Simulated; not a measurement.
# TiSi (model cell, started as CsCl type): a soft mode frozen in

Wanted: the energy along a soft mode of TiSi (model cell, started as CsCl type) and the structure at the end.

Method: DFT PBEsol, scalar-relativistic, plane waves, PAW.

Report form: the programs' logs are mostly left out.

The structure was built from a prototype and need not be the compound's stable phase.

## Step 1: Starting point

Symmetry: Pm-3m, No. 221, cubic system. The conventional cell has a = 3.079 Å, b = 3.079 Å, c = 3.079 Å, α = 90.00°, β = 90.00°, γ = 90.00°. Ti has 8 Si at 2.67 Å nearest. Nearest to Si lie 8 Ti at 2.67 Å. Farther neighbours are not listed.

## Step 2: The dispersion

The cell comes from relaxations at this level that are not shown. Stability and thermal properties need the whole zone. Linear response on a 4×4×4 q mesh gives force constants as far as a supercell of that size would.

The input, input.yaml:

```yaml
crystal:
  lattice:
    - [3.0785452698, 0.0, 0.0]
    - [0.0, 3.0785452698, 0.0]
    - [0.0, 0.0, 3.0785452698]
  atoms:
    - { symbol: Ti, position: [0.0, 0.0, 0.0] }
    - { symbol: Si, position: [0.5, 0.5, 0.5] }
kpoints:
  mp_grid: { grid: [12, 12, 12] }
hamiltonian:
  xc: pbesol
scf:
  occupations: { method: methfessel_paxton, width: 0.15 }
output:
  eigenvalues: true
phonons:
  method: dfpt
  qmesh: [4, 4, 4]
  temperatures: { t_max: 1000, t_step: 50 }
  qpath:
    path:
      - [[0.0, 0.0, 0.0], [0.0, 0.5, 0.0], [0.5, 0.5, 0.0], [0.0, 0.0, 0.0], [0.5, 0.5, 0.5], [0.0, 0.5, 0.0]]
      - [[0.5, 0.5, 0.5], [0.5, 0.5, 0.0]]
    npoints: 10
```

Started as:

```
dft run input.yaml --threads 4 --pin off --max-ram 7168MiB --backend cpu --events-out ev --progress --plain --runs-dir out
```

Elapsed: 2 min, on 4 threads of Arm Neoverse V2, shared host; peak memory 1.2 GiB; 7.5 min of CPU time.

Numbers from this step:

| Property | Result |
| --- | --- |
| volume per atom | 14.59 Å³ |
| gap on the k-mesh | 0 eV |
| sum-rule residual before enforcement | 8.26e-6 eV/Å² |
| lowest frequency on the path | -193.6 cm⁻¹ |
| point group | m-3m |
| highest frequency on the path or at a solved wavevector | 304.8 cm⁻¹ |
| highest optical mode at the zone centre (no LO-TO term) | 275.6 cm⁻¹ |
| lowest optical zone-centre mode | 275.6 cm⁻¹ |
| lowest mode on the q mesh (acoustic modes at Γ apart) | -193.6 cm⁻¹ |

Frequencies (cm⁻¹) solved at each irreducible wavevector; negative means imaginary. Frequencies by wavevector, by row:

```tsv
q in reciprocal lattice units	star	mode 1	mode 2	mode 3	mode 4	mode 5	mode 6
0 0 0	1	0	0	0	275.6	275.6	275.6
0 0 0.25	6	-119.4	-119.4	-108	261.2	261.2	279
0 0 -0.5	3	-114.3	-114.3	167	181.8	188.5	188.5
0 0.25 0.25	12	-193.6	-56.3	148.6	182.6	253.7	301.2
0 0.25 -0.5	12	-140.4	-94.8	107.8	203.6	266.8	271.4
0 -0.5 -0.5	3	-191.4	-191.4	130.6	176	304.8	304.8
0.25 0.25 0.25	8	-146	-146	83.8	242.2	264.8	264.8
0.25 0.25 -0.5	12	-127.2	-111.7	128.7	175.9	265.8	274.1
0.25 -0.5 -0.5	6	-110.2	-110.2	158	173.7	256.5	256.5
-0.5 -0.5 -0.5	1	80.9	80.9	80.9	164.6	164.6	164.6
```

Interpolated from a 4×4×4 q mesh. Phonon branches along the path, in cm⁻¹:

```tsv
point	branch 1	branch 2	branch 3	branch 4	branch 5	branch 6
Γ	0	0	0	276	276	276
halfway	-119	-119	-108	261	261	279
X	-114	-114	167	182	188	188
halfway	-140	-95	108	204	267	271
M	-191	-191	131	176	305	305
halfway	-194	-56	149	183	254	301
Γ	0	0	0	276	276	276
halfway	-146	-146	84	242	265	265
R	81	81	81	165	165	165
halfway	-127	-112	129	176	266	274
X	-114	-114	167	182	188	188
jump to R	81	81	81	165	165	165
halfway	-110	-110	158	174	256	256
M	-191	-191	131	176	305	305
```

Symmetry leaves 10 wavevectors to solve. The lowest mode among them, the acoustic zeros apart, lies at q = (0, 0.25, 0.25) and is imaginary, 193.6i cm⁻¹, so the energy falls along it.

## Step 3: The mode frozen in, largest atomic shift 0 Å

The mode followed lies at q = (0, -0.5, -0.5) with frequency 191.4i cm⁻¹ and is 2-fold degenerate, one of the unstable modes though not the softest. At small amplitude the distorted cell has space group no. 65 by a symmetry search on the positions. The undistorted cell that holds it gives the zero of energy on the same k mesh.

System of this step: TiSi (model cell, started as CsCl type). It takes space group Pm-3m (No. 221, cubic). The conventional cell has a = 3.079 Å, b = 3.079 Å, c = 3.079 Å, α = 90.00°, β = 90.00°, γ = 90.00°. Nearest to Ti lie 8 Si at 2.67 Å. Nearest to Si lie 8 Ti at 2.67 Å. Farther neighbours are not listed.

The input, input.yaml:

```yaml
crystal:
  lattice:
    - [-3.0785452698, 0.0, 0.0]
    - [0.0, -3.0785452698, -3.0785452698]
    - [0.0, -3.0785452698, 3.0785452698]
  atoms:
    - { symbol: Ti, position: [0.0, 0.0, 0.0] }
    - { symbol: Ti, position: [0.0, 0.5, 0.5] }
    - { symbol: Si, position: [0.5, 0.0, 0.5] }
    - { symbol: Si, position: [0.5, 0.5, 0.0] }
kpoints:
  mp_grid: { grid: [12, 8, 8] }
hamiltonian:
  xc: pbesol
scf:
  occupations: { method: methfessel_paxton, width: 0.15 }
output:
  forces: true
  stress: true
  eigenvalues: true
```

It took 1.4 s on 4 threads; peak memory 0.4 GiB; 5.2 s of CPU time.

This step gave:

- pressure: -0.02338 GPa
- energy from the undistorted cell: 0 meV/atom

The run ends at a pressure of -0.02 GPa.

## Step 4: The mode frozen in, largest atomic shift 0.32 Å

The atoms are moved along the unstable eigenvector, the largest shift by 0.32 Å, with the cell fixed.

input.yaml, the sections that differ from step 3:

```yaml
crystal:
  lattice:
    - [-3.0785452698, 0.0, 0.0]
    - [0.0, -3.0785452698, -3.0785452698]
    - [0.0, -3.0785452698, 3.0785452698]
  atoms:
    - { symbol: Ti, position: [0.0, -0.038485741, 0.038485741] }
    - { symbol: Ti, position: [0.0, 0.538485741, 0.461514259] }
    - { symbol: Si, position: [0.5, 0.0519725994, 0.5519725994] }
    - { symbol: Si, position: [0.5, 0.4480274006, -0.0519725994] }
# kpoints, hamiltonian, scf, output: as in step 3
```

Wall time 2.5 s (4 threads); peak memory 0.45 GiB; 9.4 s of CPU time.

Numbers from this step:

```yaml
pressure: -1.963 GPa
energy_from_the_undistorted_cell: -64.51 meV/atom
```

The energy, extrapolated to zero smearing, is -64.51 meV/atom against the undistorted cell.

The run ends at a pressure of -1.96 GPa, with forces up to 0.42 eV/Å.

## Step 5: Energy along the mode, all amplitudes (two of the runs are shown above)

An imaginary frequency means negative curvature, so the energy should fall and then rise again as anharmonic terms take over.

Numbers from this step:

| Item | Value |
| --- | --- |
| depth at the lowest point sampled | 64.51 meV/atom |
| largest atomic shift at that point | 0.32 Å |

Table of energy from the parent by largest atomic shift:

```tsv
largest atomic shift (Å)	energy from the parent (meV/atom)
0.000	0
0.040	-3
0.080	-11.5
0.140	-30.5
0.220	-56.6
0.320	-64.5
0.450	35.2
```

Displacement at unit largest shift by atom:

```tsv
atom	x (Å)	y (Å)	z (Å)	size
Ti1	0.00	0.00	0.74	0.74
Ti2	0.00	0.00	-0.74	0.74
Si3	0.00	-1.00	0.00	1.00
Si4	0.00	1.00	0.00	1.00
```

The lowest of the steps tried is at 0.32 Å, 64.5 meV/atom below the parent; the bottom of the well need not coincide with a step.

## Step 6: Relaxing from the distorted cell

Starting from the lowest point found, all atoms and the cell are let go, so that strain and other modes of the same symmetry can join in.

Changes to input.yaml since step 4:

```diff
@@ -20 +20,10 @@
   eigenvalues: true
+  write_density: true
+  write_potential: true
+  elf: true
+  volumetric_format: npy
+relax:
+  adjacent_minimum: "off"
+  f_tol: 0.002
+  max_steps: 120
+  cell: { stress_tol: 0.03 }
```

The job ended after 33 s (4 threads; peak memory 0.48 GiB; 2.1 min of CPU time).

Relaxation path:

```tsv
step	energy less that of the first step (eV)	largest force component (eV/Å)	pressure (GPa)	volume (Å³)
1	0.0000	0.4247	-1.96	58.35
2	-0.1471	0.1862	2.87	56.55
3	-0.3895	0.0952	2.76	56.39
4	-0.7010	0.1312	2.34	55.91
5	-0.7843	0.2142	0.82	55.97
6	-0.8043	0.0580	-0.34	56.43
7	-0.8048	0.0125	0.02	56.32
8	-0.8049	0.0027	-0.01	56.33
9	-0.8049	0.0002	0.00	56.32
10*	-0.8203	0.0123	0.45	56.32
11	-0.8216	0.0112	0.04	56.48
12	-0.8217	0.0003	0.01	56.50
13*	-0.8217	0.0004	0.01	56.50
```

Relaxation steps marked * repeat the geometry before them on a plane-wave basis chosen anew for their cell, so energy and pressure can jump there.

The run keeps the 8 symmetry operations that it works with, so distortions that break them were not tested.

```tsv
cell as run	before	after	change
a (Å)	3.079	2.682	-12.9 %
b (Å)	4.354	4.641	+6.6 %
c (Å)	4.354	4.641	+6.6 %
α (°)	90.00	102.00	+13.3 %
volume (Å³/atom)	14.59	14.12	-3.2 %
```

The atoms that moved most (Å, as changes of fractional coordinates times the final cell):

```tsv
atom	dx	dy	dz	length
Si4	0.000	-0.049	0.000	0.049
Si3	0.000	0.049	0.000	0.049
```

Final coordinates:

```xyz
4
Lattice="-2.6817 0.0000 0.0000 0.0000 -2.9205 -3.6068 0.0000 -2.9205 3.6068" Properties=species:S:1:pos:R:3 pbc="T T T"
Ti    0.0000    0.0000    0.2823
Ti    0.0000   -2.9205   -0.2823
Si   -1.3408   -1.7145    1.8034
Si   -1.3408   -1.2060   -1.8034
```

Numbers from this step:

```
pressure        : 0.006771 GPa
volume per atom : 14.12 Å³
```

Valence density in the ab plane of the conventional cell at fractional z = 0.500, with atoms of Si within 0.2 Å of it. It is the smooth field of the valence electrons, not physical close to the nuclei.

Values in e/Å³, 19 rows by 16 columns, each cell a mean:
```
0.20 0.27 0.39 0.35 0.17 0.19 0.38 0.44 0.43 0.43 0.27 0.15 0.27 0.40 0.32 0.22
0.21 0.25 0.34 0.41 0.38 0.38 0.40 0.37 0.35 0.39 0.40 0.37 0.40 0.38 0.29 0.22
0.24 0.24 0.27 0.32 0.35 0.34 0.31 0.28 0.27 0.30 0.33 0.35 0.34 0.29 0.25 0.24
0.28 0.24 0.21 0.21 0.22 0.22 0.23 0.23 0.24 0.23 0.22 0.22 0.22 0.21 0.22 0.26
0.26 0.23 0.19 0.18 0.18 0.18 0.21 0.25 0.26 0.22 0.19 0.18 0.18 0.18 0.21 0.25
0.24 0.23 0.22 0.22 0.21 0.20 0.22 0.26 0.28 0.24 0.21 0.21 0.21 0.22 0.22 0.23
0.27 0.29 0.32 0.34 0.33 0.28 0.25 0.24 0.24 0.24 0.27 0.31 0.34 0.33 0.31 0.28
0.35 0.39 0.40 0.38 0.41 0.38 0.29 0.22 0.21 0.25 0.34 0.41 0.39 0.39 0.40 0.36
0.43 0.43 0.28 0.16 0.28 0.40 0.32 0.22 0.20 0.27 0.38 0.36 0.19 0.20 0.38 0.44
0.45 0.43 0.21 0.08 0.21 0.39 0.33 0.22 0.20 0.27 0.39 0.32 0.10 0.12 0.35 0.46
0.40 0.42 0.35 0.27 0.35 0.40 0.31 0.22 0.20 0.26 0.37 0.40 0.29 0.30 0.40 0.41
0.31 0.35 0.39 0.40 0.39 0.34 0.27 0.23 0.22 0.25 0.31 0.38 0.40 0.39 0.37 0.32
0.25 0.26 0.27 0.28 0.27 0.24 0.24 0.26 0.26 0.24 0.24 0.26 0.28 0.28 0.26 0.25
0.25 0.22 0.20 0.19 0.18 0.19 0.21 0.26 0.28 0.23 0.19 0.18 0.19 0.19 0.21 0.24
0.27 0.23 0.19 0.18 0.18 0.19 0.21 0.24 0.25 0.22 0.20 0.19 0.18 0.19 0.21 0.26
0.27 0.24 0.23 0.25 0.27 0.27 0.26 0.25 0.24 0.25 0.26 0.27 0.26 0.24 0.23 0.26
0.22 0.24 0.30 0.37 0.40 0.39 0.36 0.32 0.31 0.34 0.38 0.40 0.39 0.34 0.27 0.23
0.20 0.26 0.37 0.40 0.30 0.31 0.41 0.41 0.39 0.42 0.35 0.28 0.36 0.40 0.30 0.22
0.20 0.27 0.39 0.32 0.11 0.13 0.35 0.46 0.45 0.43 0.22 0.08 0.21 0.40 0.33 0.22
```
Columns run along a (5.8 Å), rows up along b (7.2 Å), edges of the conventional cell, whose origin can differ from the input's. Atoms in or near the plane, at fractional coordinates: Si at (0.29, 0.00), Si at (0.79, 0.50), Si at (0.21, 0.50), Si at (0.71, 0.00).

ELF in the ab plane of the conventional cell at fractional z = 0.500, with atoms of Si within 0.2 Å of it. It is the smooth field of the valence electrons, not physical close to the nuclei.

Ten even steps from '0' (0.30) to '9' (0.77), each cell a mean:
```
2684104997102783
1488658988657962
0258987667899730
0014543112454200
0001200000011000
1234420000135421
5789973001589876
8876896214896688
9710278326841049
9601178426831039
9832487315962269
7888985103798888
3567752001367754
0012210000023210
0002220000122100
0136775334677410
0379988778889851
1597326998425873
2683103996011784
```
Columns run along a (5.8 Å), rows up along b (7.2 Å), edges of the conventional cell, whose origin can differ from the input's. Atoms in or near the plane, at fractional coordinates: Si at (0.29, 0.00), Si at (0.79, 0.50), Si at (0.21, 0.50), Si at (0.71, 0.00).

Electrostatic potential energy in the ab plane of the conventional cell at fractional z = 0.500, with atoms of Si within 0.2 Å of it. With pseudopotentials it is smooth inside the atoms' cores, unlike the true potential.

Ten even steps from '0' (-48 eV) to '9' (16 eV), each cell a mean:
```
9973004886101699
9986447998545899
9999889999888999
9999999999999999
9999999999999999
9999999999999999
9998999999998899
9864689999874579
8620169999730048
8510058999720037
9731379999852258
9876789999987789
9999999999999999
9999999999999999
9999999999999999
9999999999999999
9998778999777999
9985225897323799
9972003785100589
```
Columns run along a (5.8 Å; values clipped at the 3rd and 97th percentile), rows up along b (7.2 Å), edges of the conventional cell, whose origin can differ from the input's. Atoms in or near the plane, at fractional coordinates: Si at (0.29, 0.00), Si at (0.79, 0.50), Si at (0.21, 0.50), Si at (0.71, 0.00).

The distorted start has space group Cmmm; the relaxation ends in Cmmm.

## Step 7: Modes of the new phase, k-mesh 12×8×8

A relaxed structure may still be a saddle point, so its zone-centre modes are computed. No field response is asked, since the mesh shows no gap.

input.yaml, the sections that differ from step 6:

```yaml
crystal:
  lattice:
    - [-2.6816964407, 0.0, 0.0]
    - [0.0, -2.9204917449, -3.6067970935]
    - [0.0, -2.9204917449, 3.6067970935]
  atoms:
    - { symbol: Ti, position: [0.0, -0.0391318882, 0.0391318882] }
    - { symbol: Ti, position: [0.0, 0.5391318882, 0.4608681118] }
    - { symbol: Si, position: [0.5, 0.043535226, 0.543535226] }
    - { symbol: Si, position: [0.5, 0.456464774, -0.043535226] }
output:
  eigenvalues: true
phonons:
  method: dfpt
# kpoints, hamiltonian, scf: as in step 6
# relax: removed
```

The job ended after 41 s (4 threads; peak memory 1.2 GiB).

Numbers from this step:

- sum-rule residual before enforcement: 5.83e-5 eV/Å²
- point group: mmm
- highest optical mode at the zone centre (no LO-TO term): 417.3 cm⁻¹
- lowest optical zone-centre mode: -34.96 cm⁻¹

Patterns of degenerate modes are one choice out of their space. The modes at Γ (shares of kinetic energy by element, %) (negative means imaginary):

```tsv
mode	frequency (cm⁻¹)	symmetry	Ti %	Si %
1	-35.0	B3g	100	0
2	0.0	acoustic	63	37
3	0.0	acoustic	63	37
4	0.0	acoustic	63	37
5	162.9	B1g	62	38
6	188.2	Ag	87	13
7	195.4	B2g	0	100
8	223.3	B1u	37	63
9	277.2	B3u	37	63
10	334.6	not assigned	37	63
11	334.6	not assigned	38	62
12	417.3	Ag	13	87
```

Displacements in mode 1 (-35.0 cm⁻¹), the largest set to 1:
```
Ti1  1.00  0.00  0.00
Ti2 -1.00  0.00  0.00
Si3  0.00  0.00  0.00
Si4  0.00  0.00  0.00
```

Displacements in mode 9 (277.2 cm⁻¹), the largest set to 1:
```
Ti1  0.00 -0.59  0.00
Ti2  0.00 -0.59  0.00
Si3  0.00  1.00  0.00
Si4  0.00  1.00  0.00
```

Before it was imposed, the acoustic sum rule was missed by 5.8e-5 eV/Å². Small misses are needed for a sound result but don't prove that mesh and cutoff are converged. The lowest optical mode is imaginary, 35.0i cm⁻¹, so the energy falls along it.

## Step 8: Outcome

```json
{"unstable mode of the parent": "q = (0, -0.5, -0.5), 191i cm⁻¹", "depth at the lowest point sampled": "64.5 meV/atom", "largest atomic shift at that point": "0.32 Å", "space group reached (within 0.01 Å)": "Cmmm", "energy gained over the parent (first relaxation, on the mesh of the frozen mode)": "270 meV/atom", "volume per atom, phase reached": "14.1 Å³", "lowest optical zone-centre mode, phase reached": "-35.0 cm⁻¹", "highest optical mode at the zone centre (no LO-TO term), phase reached": "417 cm⁻¹"}
```

Along this mode the structure falls into Cmmm, 270 meV/atom below the parent. At the parent's cell the well is 64.51 meV/atom deep on the steps tried, with its lowest point at a shift of 0.32 Å. Relaxing atoms and cell changes the gain by +205.65 meV/atom against the lowest step (energies at zero smearing). Most of the total comes from this relaxation. The new phase still has an imaginary mode at the zone centre of its cell, so it is a saddle point on the way to a lower structure. Of the 4 patterns followed to their end from this parent, this one reaches the lowest energy. Each path keeps the symmetry of its pattern, so a lower phase may lie along a pattern not tried. With no gap, or one that is small against the smearing, the frequencies hang on the k mesh and the smearing, most of all near Kohn anomalies. The starting cell was built on a prototype and not taken from a measurement, so the phase need not exist.

[Logs are printed without paths, hosts, clocks, repeated set-up lines and the standing remarks that a program may print on its own settings, such as how far it seeks lower states.]

[Hosts, paths, dates, database ids (printed as entryN), source tags and the programs' standing remarks are cut or masked in the printed files.]
